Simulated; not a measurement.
# Quasiparticle gap of MgI2/MgI2 (1T bilayer)

Aim: the quasiparticle gap of MgI2/MgI2 (1T bilayer), starting from PBE.

Program: an electronic-structure code. Level of theory: PBE, then G0W0 on it, plane waves, PAW. Results are calculated unless marked as measured.

**1. Starting point**

The cell holds 6 atoms: 2 Mg and 4 I. Its edges and angles: a = 4.210 Å, b = 4.210 Å, c = 47.000 Å, α = 90.0°, β = 90.0°, γ = 120.0°. Regions: layer 1 (MgI2), 3 atoms (1 Mg and 2 I); layer 2 (MgI2), 3 atoms (1 Mg and 2 I). Vacuum lies along c.

The start is a generated structure, not a measured one. At the settings of the band run the largest force is still 0.09 eV/Å. Spin-orbit coupling is left out unless a step names it. The default PAW set here is soft_2. Its files were made with PBE. The Coulomb interaction is cut off across the vacuum.

**2. Relaxation**

Gaps follow bond lengths, so the structure is brought to rest first.

This step: DFT, PBE-D3(BJ), plane waves, PAW.

The input, input.yaml:

```yaml
crystal:
  lattice:
    - [4.21, 0.0, 0.0]
    - [-2.105, 3.6459669499, 0.0]
    - [0.0, 0.0, 47.0]
  atoms:
    - { symbol: Mg, position: [0.0, 0.0, 0.4304255319] }
    - { symbol: I, position: [0.3333333333, 0.6666666667, 0.4659574468] }
    - { symbol: I, position: [0.6666666667, 0.3333333333, 0.3948936171] }
    - { symbol: Mg, position: [0.0, 0.0, 0.5695744681] }
    - { symbol: I, position: [0.6666666667, 0.3333333333, 0.6051063829] }
    - { symbol: I, position: [0.3333333333, 0.6666666667, 0.5340425532] }
  periodic: [true, true, false]
kpoints:
  mp_grid: { grid: [6, 6, 1] }
hamiltonian:
  xc: pbe
  dispersion: d3bj
scf:
  occupations: { method: fermi_dirac, width: 0.02 }
relax:
  f_tol: 0.01
  max_steps: 100
  cell: {}
```

On the command line:

```console
dft run input.yaml --threads 4 --pin off --max-ram 17510MiB --backend cpu --events-out ev --progress --plain --runs-dir out
```

Numbers of over 12 decimals in the logs are rounded to 6 here.

Output:

```text
Engine: dft, aarch64-unknown-linux-gnu
Pseudopotentials: kind: paw
Pseudopotential: Mg, paw, valence charge 10, recommended cutoff 420 eV (normal), Mg.paw
Pseudopotential: I, paw, valence charge 17, recommended cutoff 420 eV (normal), I.paw
Functional definition: PBE
  parameter kappa = 0.804
  parameter beta = 0.066725
  exchange = pbe_x(kappa = kappa, mu = beta*pi^2/3)
  correlation = pbe_c(beta = beta)
Crystal: 6 atoms, lattice volume = 721.427 Å³
Basis set: ecut = 420 eV, 13939 PW (Γ), exchange–correlation on 60×60×640 points (8 copies of the dense FFT grid, shifted against one another)
Bands: 53, of which v1, the nominal top of the filled ones, is band 44 counted from 1 (43 counted from 0)
Symmetry: 12 space group operations
Space group: P-6m2 (ITA 187), of the structure as read, at distance tolerance 9.0e-5 Å
k-points: 7 of 36 (time reversal used)
Non-local potential: Mg, projectors of the file, l = 0: 3, l = 1: 2, l = 2: 1
Non-local potential: I, projectors of the file, l = 0: 2, l = 1: 2, l = 2: 2, l = 3: 2
PAW form: soft (Blöchl's): semilocal exchange-correlation on the pseudo side does not see the compensation charge
PAW one-centre angular grid: Mg, 110 points (default); XC on 64 Gauss nodes
PAW one-centre angular grid: I, 590 points (default); XC on 64 Gauss nodes
Initial density: superposition of atomic densities (neutral atoms: chi_scale 0, normalization atom), corrected by the library's trained network
Initial wavefunctions: pseudopotential atomic-orbital guess
Functional: x = pbe(κ = 0.804, μ = 0.219515), c = pbe(β = 0.066725)
SCF iter   1: F=—  HF=-33906.676252 eV  |F-HF|=—  |Δ(HF+E_count)|=         —  Δρ=6.22e-4  dr2=1.09e-2  ethr=1.77e-3  ⟨swp⟩=23.4  Hψ=2670  notcnv=0  defer=4
preconditioner: auto → Resta (q_TF=auto, 1.921 Å⁻¹)  ε∞=1.6  [insulator: Δε(μ)=2.900 eV  Ē_g=9.857 eV  σ=0.020 eV  W_gap=1.00  n_scr=106 (ndim 8)  ℏωp=7.8 eV  f_vac=0.710  D(μ)=0.00/eV (n_scr^D=0)  ε∞_Penn≈1.6  vacuum switching on, ρ_ref=7.0e-3 e/Å³]
SCF iter   2: F=—  HF=-33906.672351 eV  |F-HF|=—  |Δ(HF+E_count)|=   3.90e-3  Δρ=3.37e-4  dr2=2.73e-3  ethr=1.24e-5  ⟨swp⟩=6.0  Hψ=1120  notcnv=0  defer=25
SCF iter   3: F=—  HF=-33906.672142 eV  |F-HF|=—  |Δ(HF+E_count)|=   2.09e-4  Δρ=1.81e-4  dr2=2.88e-4  ethr=3.11e-6  ⟨swp⟩=3.0  Hψ=491  notcnv=0  defer=25
SCF iter   4: F=—  HF=-33906.672430 eV  |F-HF|=—  |Δ(HF+E_count)|=   2.88e-4  Δρ=6.77e-5  dr2=6.12e-5  ethr=3.28e-7  ⟨swp⟩=3.4  Hψ=672  notcnv=0  defer=25
SCF iter   5: F=—  HF=-33906.672297 eV  |F-HF|=—  |Δ(HF+E_count)|=   1.32e-4  Δρ=2.31e-5  dr2=2.90e-6  ethr=6.95e-8  ⟨swp⟩=2.9  Hψ=485  notcnv=0  defer=25
SCF iter   6: F=—  HF=-33906.672303 eV  |F-HF|=—  |Δ(HF+E_count)|=   5.71e-6  Δρ=6.10e-6  dr2=1.94e-7  ethr=3.29e-9  ⟨swp⟩=3.0  Hψ=674  notcnv=0  defer=25
SCF iter   7: F=-33906.672304 eV  HF=-33906.672303 eV  |F-HF|=2.04e-7  |Δ(HF+E_count)|=   1.50e-7  Δρ=1.53e-6  dr2=1.31e-8  ethr=1.14e-10  ⟨swp⟩=7.0  Hψ=1356  notcnv=0
SCF 1 converged in 7 iterations: F = -33906.672304 eV  dr2 = 1.31e-8
  greatest PAW one-centre occupation: 1.000 electrons in one spin orbital (limit 2), on the Mg atom at site 3 (counted from 0), in its partial waves of l = 0
relax step   1: F+E_penalty+E_count = -33906.67230356 eV  Δ(F+E_penalty+E_count) = +0.000e0 eV  max|allowed force component| = 1.489e0 eV/Å  Δτ_max = 0.0000 Å  P = -1.928 N/m  Ω = 721.427 Å³  fix = [c, alpha, beta]  reactions: c -0.000 N/m  (7 SCF iters, dr2 threshold 1.00e-7 eV, accepted)
[...]
relax step   2: F+E_penalty+E_count = -33906.95745030 eV  Δ(F+E_penalty+E_count) = -2.851e-1 eV  max|allowed force component| = 2.676e-1 eV/Å  Δτ_max = 0.1976 Å  P = -0.232 N/m  Ω = 719.055 Å³  energy of the carried Pulay correction = +5.706e-5 eV  fix = [c, alpha, beta]  reactions: c -0.000 N/m  (6 SCF iters, dr2 threshold 6.00e-7 eV, accepted)
[...]
relax step   3: F+E_penalty+E_count = -33907.07841898 eV  Δ(F+E_penalty+E_count) = -1.210e-1 eV  max|allowed force component| = 1.654e-1 eV/Å  Δτ_max = 0.1949 Å  P = -0.648 N/m  Ω = 706.702 Å³  energy of the carried Pulay correction = +3.572e-4 eV  fix = [c, alpha, beta]  reactions: c -0.000 N/m  (7 SCF iters, dr2 threshold 6.00e-7 eV, accepted)
[...]
relax step   4: F+E_penalty+E_count = -33907.12326492 eV  Δ(F+E_penalty+E_count) = -4.485e-2 eV  max|allowed force component| = 1.836e-1 eV/Å  Δτ_max = 0.1459 Å  P = -0.235 N/m  Ω = 693.537 Å³  energy of the carried Pulay correction = +6.828e-4 eV  fix = [c, alpha, beta]  reactions: c -0.000 N/m  (7 SCF iters, dr2 threshold 6.00e-7 eV, accepted)
[...]
relax step   5: F+E_penalty+E_count = -33907.14332875 eV  Δ(F+E_penalty+E_count) = -2.006e-2 eV  max|allowed force component| = 2.414e-2 eV/Å  Δτ_max = 0.1344 Å  P = +0.049 N/m  Ω = 693.511 Å³  energy of the carried Pulay correction = +6.835e-4 eV  fix = [c, alpha, beta]  reactions: c +0.000 N/m  (7 SCF iters, dr2 threshold 6.00e-7 eV, accepted)
[...]
relax step   6: F+E_penalty+E_count = -33907.14401473 eV  Δ(F+E_penalty+E_count) = -6.860e-4 eV  max|allowed force component| = 1.971e-3 eV/Å  Δτ_max = 0.0285 Å  P = -0.024 N/m  Ω = 693.377 Å³  energy of the carried Pulay correction = +6.868e-4 eV  fix = [c, alpha, beta]  reactions: c -0.000 N/m  (7 SCF iters, dr2 threshold 3.64e-8 eV, accepted)
[...]
relax step   7: F+E_penalty+E_count = -33907.14331094 eV  Δ(F+E_penalty+E_count) = +7.038e-4 eV  max|allowed force component| = 2.001e-3 eV/Å  Δτ_max = 0.0000 Å  P = -0.023 N/m  Ω = 693.377 Å³  fix = [c, alpha, beta]  reactions: c -0.000 N/m  stress off target by 2.31e-2 N/m on what of the cell is left free  SCF on the basis re-selected at this cell (its energy is not comparable with the rows above)  (6 SCF iters)
basis re-selected at this cell: Δ(F+E_penalty+E_count) = +7.038e-4 eV, ΔP = +0.001 N/m vs the last step (what re-selecting the basis moved, of the pressure what is left beyond the Pulay correction that the steps carried, after the strain that the cell walked since its last selection, with what the two solves' SCF thresholds leave and, on support functions, any second-order correction that the steps lacked; it is no m [...]
SCF converged after 6 iterations
Free energy (F): -33907.143311 eV
Harris-Foulkes:  -33907.143311 eV  (|F-HF|=5.09e-11)
Internal energy: -33907.143311 eV  (E = F + TS)
E sigma→0 (E₀):  -33907.143311 eV
Fermi energy:    -4.566673 eV
--- Per-component energies (eV) ---
  E_band       = -3232.254337
  E_kinetic    = 907.985531
  E_local      = -348100.646777  (includes V_loc(G=0)·N_el)
  E_nonlocal   = -171.195809
  E_hartree    = 173224.352667
  E_xc         = -570.461976
  E_vxc        = -589.521972  (∫ρ·V_xc dr)
  E_paw        = -19852.630879  (= ΣΔE_a)
  E_vpaw       = -1727.579972  (= ΣTr[D̂ρ^β])
  E_aug_tail   = -0.000071  (compensation charges beyond the density's cutoff)
  E_ewald      = 160657.016040
  E_disp       = -1.562037  (pairwise vdW)
  E_smearing   = -0.000000  (= −TS)
  E_closure    = -0.000000  (closes the sum)
  Σ components = -33907.143311   (vs F -33907.143311, Δ=0.00e0)
--- Forces (eV/Å), atoms counted from 1 ---
  atom   1  Mg     0.00000000    -0.00000000    -0.00200094
  atom   2  I      0.00000000    -0.00000000    -0.00171299
  atom   3  I     -0.00000000     0.00000000    -0.00044880
  atom   4  Mg     0.00000000    -0.00000000     0.00200094
  atom   5  I     -0.00000000     0.00000000     0.00044880
  atom   6  I      0.00000000    -0.00000000     0.00171299
  max |Σ_I F_I| component: 6.51e-19 eV/Å
--- 2D stress c σ (N/m, compression-positive) ---
       -0.023127       0.000000       0.000000
        0.000000      -0.023127       0.000000
        0.000000       0.000000       0.000000
  P = ½ c Tr σ = -0.0231 N/m
--- Relaxed structure (6 steps of the walk, 6 accepted, 1 SCFs on fresh bases) ---
  F+E_penalty+E_count = -33907.14331094 eV   max|allowed force component| = 2.001e-3 eV/Å   (the final SCF, on the basis selected at the relaxed cell)
  cell:  # Å, volume = 693.3771 Å³
    - [4.127343, 0.0, 0.0]
    - [-2.063671, 3.574384, 0.0]
    - [0.0, 0.0, 47.0]
  atoms:
    - { symbol: Mg, position: [0, 0, 0.420163] }
    - { symbol: I, position: [0.333333, 0.666667, 0.455924] }
    - { symbol: I, position: [0.666667, 0.333333, 0.384371] }
    - { symbol: Mg, position: [0, 0, 0.579837] }
    - { symbol: I, position: [0.666667, 0.333333, 0.615629] }
    - { symbol: I, position: [0.333333, 0.666667, 0.544076] }
```

Run time: 40 s. Hardware: 4 threads of Arm Neoverse V1, shared host; peak memory 1.1 GiB.

Relaxation path:

```csv
step,energy less that of the first step (eV),largest force component (eV/Å),volume (Å³)
1,0.0000,1.4894,721.43
2,-0.2851,0.2676,719.05
3,-0.4061,0.1654,706.70
4,-0.4510,0.1836,693.54
5,-0.4710,0.0241,693.51
6,-0.4717,0.0020,693.38
7*,-0.4710,0.0020,693.38
```

Relaxation steps marked * repeat the geometry before them on a plane-wave basis chosen anew for their cell, so energy and pressure can jump there.

The run keeps the 12 symmetry operations that it works with, so distortions that break them were not tested.

| cell as run | before | after | change |
| --- | --- | --- | --- |
| a (Å) | 4.210 | 4.127 | -2.0 % |
| b (Å) | 4.210 | 4.127 | -2.0 % |

The atoms that moved most (Å, along periodic axes as changes of fractional coordinates times the final cell, across vacuum about the mean position):

| atom | dx | dy | dz | length |
| --- | --- | --- | --- | --- |
| I3 | 0.000 | 0.000 | -0.495 | 0.495 |
| I5 | 0.000 | 0.000 | 0.495 | 0.495 |
| Mg1 | 0.000 | 0.000 | -0.482 | 0.482 |
| Mg4 | 0.000 | 0.000 | 0.482 | 0.482 |
| I6 | 0.000 | 0.000 | 0.472 | 0.472 |
| I2 | 0.000 | 0.000 | -0.472 | 0.472 |

Final coordinates:

```xyz
6
Lattice="4.1273 0.0000 0.0000 -2.0637 3.5744 0.0000 0.0000 0.0000 47.0000" Properties=species:S:1:pos:R:3
Mg    0.0000    0.0000   19.7476
I     0.0000    2.3829   21.4284
I     2.0637    1.1915   18.0655
Mg    0.0000    0.0000   27.2524
I     2.0637    1.1915   28.9345
I     0.0000    2.3829   25.5716
```

**3. The PBE band structure**

Levels along a band path, at the cheap level, show where the edges lie and whether the meshes to come will hold them.

This step: DFT, PBE, plane waves, PAW.

The cell differs from the one that the last finished run ended in (c 47.000 → 44.900 Å).

The input, input.yaml:

```yaml
crystal:
  lattice:
    - [4.1273425794, 0.0, 0.0]
    - [-2.0636712897, 3.5743835239, 0.0]
    - [0.0, 0.0, 44.9]
  atoms:
    - { symbol: Mg, position: [0.0, 0.0, 0.4164287295] }
    - { symbol: I, position: [0.3333333333, 0.6666666667, 0.4538628034] }
    - { symbol: I, position: [0.6666666667, 0.3333333333, 0.3789632776] }
    - { symbol: Mg, position: [0.0, 0.0, 0.5835712705] }
    - { symbol: I, position: [0.6666666667, 0.3333333333, 0.6210367224] }
    - { symbol: I, position: [0.3333333333, 0.6666666667, 0.5461371966] }
  periodic: [true, true, false]
kpoints:
  mp_grid: { grid: [6, 6, 1] }
  band_path:
    path:
      - [0, 0, 0]
      - [0.5, 0, 0]
      - [0.3333333333333, 0.3333333333333, 0]
      - [0, 0, 0]
    npoints: 10
hamiltonian:
  xc: pbe
scf:
  occupations: { method: fermi_dirac, width: 0.02 }
  n_extra_bands: 6
output:
  eigenvalues: true
  forces: true
  stress: true
  write_density: true
  write_potential: true
  elf: true
  volumetric_format: npy
```

Output:

```text
[...]
Crystal: 6 atoms, lattice volume = 662.396 Å³
Basis set: ecut = 420 eV, 12787 PW (Γ), exchange–correlation on 60×60×640 points (8 copies of the dense FFT grid, shifted against one another)
Bands: 50, of which v1, the nominal top of the filled ones, is band 44 counted from 1 (43 counted from 0)
Symmetry: 12 space group operations
[...]
k-points: 7 of 36 (time reversal used)
[...]
SCF iter   1: F=—  HF=-33905.584336 eV  |F-HF|=—  |Δ(HF+E_count)|=         —  Δρ=5.52e-4  dr2=5.57e-3  ethr=1.77e-3  ⟨swp⟩=22.7  Hψ=2417  notcnv=0
[...]
SCF iter   6: F=-33905.581259 eV  HF=-33905.581259 eV  |F-HF|=5.21e-7  |Δ(HF+E_count)|=   3.53e-6  Δρ=2.90e-6  dr2=5.47e-8  ethr=1.14e-10  ⟨swp⟩=25.7  Hψ=3557  notcnv=0
SCF 1 converged in 6 iterations: F = -33905.581259 eV  dr2 = 5.47e-8
[...]
NSCF: frozen V_eff on 31 k-points
WARN: The input density's exchange-correlation potential varies sharply where the density is thin. Do not read a vacuum level from v_tot or v_xc, or from such a field of the output density. On a cell that repeats whose density bears no net charge and no dipole along the vacuum's axis use v_es (v_loc + v_h of the components); under efield.dipole_correction with no amplitude use v_es + v_field, which holds any external [...]
SCF converged after 6 iterations
Free energy (F): -33905.581259 eV
[...]
Internal energy: -33905.581259 eV  (E = F + TS)
E sigma→0 (E₀):  -33905.581259 eV
Fermi energy:    -4.566605 eV
[...]
--- Forces (eV/Å), atoms counted from 1 ---
  atom   1  Mg     0.00000000     0.00000000    -0.01789231
  atom   2  I      0.00000000     0.00000000     0.01398031
  atom   3  I     -0.00000000    -0.00000000    -0.09281540
  atom   4  Mg    -0.00000000     0.00000000     0.01789231
  atom   5  I     -0.00000000    -0.00000000     0.09281540
  atom   6  I     -0.00000000     0.00000000    -0.01398031
  max |Σ_I F_I| component: 2.43e-17 eV/Å
--- 2D stress c σ (N/m, compression-positive) ---
        1.824803       0.000000       0.000000
        0.000000       1.824803       0.000000
        0.000000       0.000000       0.000000
  P = ½ c Tr σ = 1.8248 N/m
--- Band table (eV; the first three rows and the last of 7) ---
  k-point 0: bands = [... 40 lower, -6.3600, -6.3600, -6.3265, -6.3265, -2.3752, -1.9879 (-1.9879°), -1.4325 (-1.4325°), -1.3437 (-1.3437°), ... 2 higher]
  k-point 1: bands = [... 40 lower, -6.8980, -6.7168, -6.4573, -6.4191, -1.6746, -1.4574 (-1.4574°), -0.8951 (-0.8951°), -0.7010 (-0.7011°), ... 2 higher]
  k-point 2: bands = [... 40 lower, -7.1577, -6.7701, -6.7163, -6.6735, -2.3228, -2.1833, -1.0221, -0.6789 (-0.6789°), ... 2 higher]
  k-point 6: bands = [... 40 lower, -7.4390, -7.1954, -7.1440, -6.9081, -2.0621, -1.7986, -0.3062, -0.1533, ... 2 higher]
  ° read free of the cell's end (the report's vacuum.weakly_bound_levels)
```

Elapsed: 22 s, on 4 threads; peak memory 1.5 GiB; 85 s of CPU time.

This step gave:

```yaml
filled_bands: 44
gap: 3.524 eV
valence_top_at: Γ
conduction_bottom_at: M
least_direct_gap: 3.951 eV
cell_height: 44.90 Å
thickness_between_outer_atoms: 10.87 Å
ionisation_potential_top_face: 6.327 eV
electron_affinity_top_face: 2.803 eV
```

The gap is indirect, with the least direct gap 0.43 eV higher.

Electronic bands along the path, in eV, zero at the top of the highest nominally filled band:

| point | band 41 | band 42 | band 43 | band 44 | band 45 | band 46 | band 47 | band 48 |
| --- | --- | --- | --- | --- | --- | --- | --- | --- |
| Γ | -0.03 | -0.03 | 0.00 | 0.00 | 3.95 | 4.34 | 4.89 | 4.98 |
| halfway | -0.80 | -0.40 | -0.26 | -0.22 | 4.48 | 4.58 | 5.39 | 5.70 |
| M | -0.94 | -0.59 | -0.52 | -0.48 | 3.52 | 3.71 | 5.30 | 5.40 |
| halfway | -0.99 | -0.83 | -0.82 | -0.53 | 4.04 | 4.29 | 5.95 | 6.06 |
| K | -1.11 | -0.87 | -0.82 | -0.58 | 4.26 | 4.53 | 6.02 | 6.17 |
| halfway | -0.82 | -0.70 | -0.58 | -0.32 | 4.75 | 4.88 | 5.82 | 6.04 |
| Γ | -0.03 | -0.03 | 0.00 | 0.00 | 3.95 | 4.34 | 4.89 | 4.98 |

Valence density in the ca plane at fractional y = 0.000, with atoms of Mg within 0.2 Å of it. It is the smooth field of the valence electrons, not physical close to the nuclei.

Ten steps, logarithmic in the rise over the least value, from '0' (0 e/Å³) to '9' (22 e/Å³), each cell a mean:
```
00000000000000000000001588400000000000000001
00000000000000000000000243100000000000000000
00000000000000000000110000011100000000000110
00000000000000000011111000011110000000011111
00000000000000000011111000011111000000111111
00000000000000000011211000111211000000112211
00000000000000000011111000011111000000011111
00000000000000000001111000011110000000001110
00000000000000000000000111000000000000000000
00000000000000000000000476200000000000000001
00000000000000000000001799500000000000000002
```
Columns run along c (16.0 Å, from fractional 0.22 to 0.58 of the cell), rows up along a (4.1 Å). Atoms in or near the plane, at fractional coordinates: Mg at (0.42, 0.00).

Electrostatic potential energy in the ca plane at fractional y = 0.000, with atoms of Mg within 0.2 Å of it. With pseudopotentials it is smooth inside the atoms' cores, unlike the true potential.

Values in eV, 6 rows by 16 columns, each cell a mean:
```
  0   0   0   0   0   0  -1  -4 -17 -18  -4  -1   0   0  -1  -9
  0   0   0   0   0   0  -2  -4  -7  -8  -4  -2   0  -1  -3  -5
  0   0   0   0   0   0  -3  -7  -3  -3  -7  -4   0  -1  -6  -5
  0   0   0   0   0   0  -3  -6  -4  -3  -6  -3   0  -1  -5  -5
  0   0   0   0   0   0  -1  -3 -10 -11  -4  -1   0  -1  -2  -6
  0   0   0   0   0   0  -1  -4 -18 -19  -5  -1   0   0  -1 -10
```
Columns run along c (16.0 Å, from fractional 0.22 to 0.58 of the cell; values clipped at the 3rd and 97th percentile), rows up along a (4.1 Å). Atoms in or near the plane, at fractional coordinates: Mg at (0.42, 0.00).

(Continued in part 2 of 2.)

[Paths, hosts, dates, memory and timing lines, banners, echoed tables and standing remarks are left out of the program output.]

[Logs are printed without paths, hosts, clocks, repeated set-up lines and the standing remarks that a program may print on its own settings, such as how far it seeks lower states.]

[Runs of the session that timed out or met a known fault of the program may be left out.]

[Cells called generated may have been cut or substituted from an entry of the Crystallography Open Database or the Materials Project.]

[Hosts, paths, dates, database ids (printed as entryN), source tags and the programs' standing remarks are cut or masked in the printed files.]
